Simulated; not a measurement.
The system is Al(100).

The cell holds 7 atoms: 7 Al. Its edges and angles: a = 2.864 Å, b = 2.864 Å, c = 30.150 Å, α = 90.0°, β = 90.0°, γ = 90.0°. Vacuum lies along c.

```
Al
1.0
     2.86378    0.00000    0.00000
     0.00000    2.86378    0.00000
     0.00000    0.00000   30.15000
Al
7
Direct
  0.00000 0.00000 0.29851
  0.50000 0.50000 0.36567
  0.00000 0.00000 0.43284
  0.50000 0.50000 0.50000
  0.00000 0.00000 0.56716
  0.50000 0.50000 0.63433
  0.00000 0.00000 0.70149
```

Level of theory: plane-wave DFT, PBE, built-in PAW. Run with metal Al, face 100, setting PBE, built-in PAW (420 eV).

Running mean over 2.025 Å of the planar mean; the ramp of the sawtooth is left out.

Q: Give the electron's electrostatic potential energy less the Fermi level against z at this level of theory.

In the vacuum the potential turns flat, and its height over the Fermi level, 4.24 eV, is the work function of the face beside that plateau.

Electron's electrostatic potential energy less the Fermi level against z:

| z (Å) | electron's electrostatic potential energy less the Fermi level (eV) |
| --- | --- |
| 4 | 4.24 |
| 5 | 4.24 |
| 6 | 4.18 |
| 7 | 3.47 |
| 8 | -0.517 |
| 9 | -4.17 |
| 10 | -4.58 |
| 11 | -4.63 |
| 12 | -4.63 |
| 13 | -4.61 |
| 14 | -4.60 |
| 15 | -4.59 |
| 16 | -4.60 |
| 17 | -4.60 |
| 18 | -4.63 |
| 19 | -4.63 |
| 20 | -4.59 |
| 21 | -4.33 |
| 22 | -1.24 |
| 23 | 3.13 |
| 24 | 4.15 |
| 25 | 4.24 |
| 26 | 4.24 |

Measured cost of this study's runs, whether or not they are used above (Al, 7 atoms, k-mesh 14×14×1), all on 2 threads of AMD EPYC 7R43 (Zen 3), shared host:

| run | level | cutoff | wall time |
| --- | --- | --- | --- |
| SCF | PBE | 420 eV | 19 s |
| SCF | LDA | 420 eV | 18 s |
| SCF | PBEsol | 420 eV | 17 s |
| SCF | RPBE | 420 eV | 17 s |
| SCF | r2SCAN | 500 eV | 37 s |
| SCF | PBE | 570 eV | 42 s |
| SCF | PBE | 544.2 eV | 32 s |
| SCF | LDA | 598.7 eV | 36 s |
| relaxation of atoms | PBE | 420 eV | 30 s |
| SCF (altered settings) | PBE | 420 eV | 32 s |

[Logs are printed without paths, hosts, clocks, repeated set-up lines and the standing remarks that a program may print on its own settings, such as how far it seeks lower states.]

[Hosts, paths, dates, database ids (printed as entryN), source tags and the programs' standing remarks are cut or masked in the printed files.]

[Maps of the electrostatic potential energy from the program leave out the sawtooth potential of an applied field or a dipole correction, so their vacuum need not be flat; planar profiles and work functions include it.]
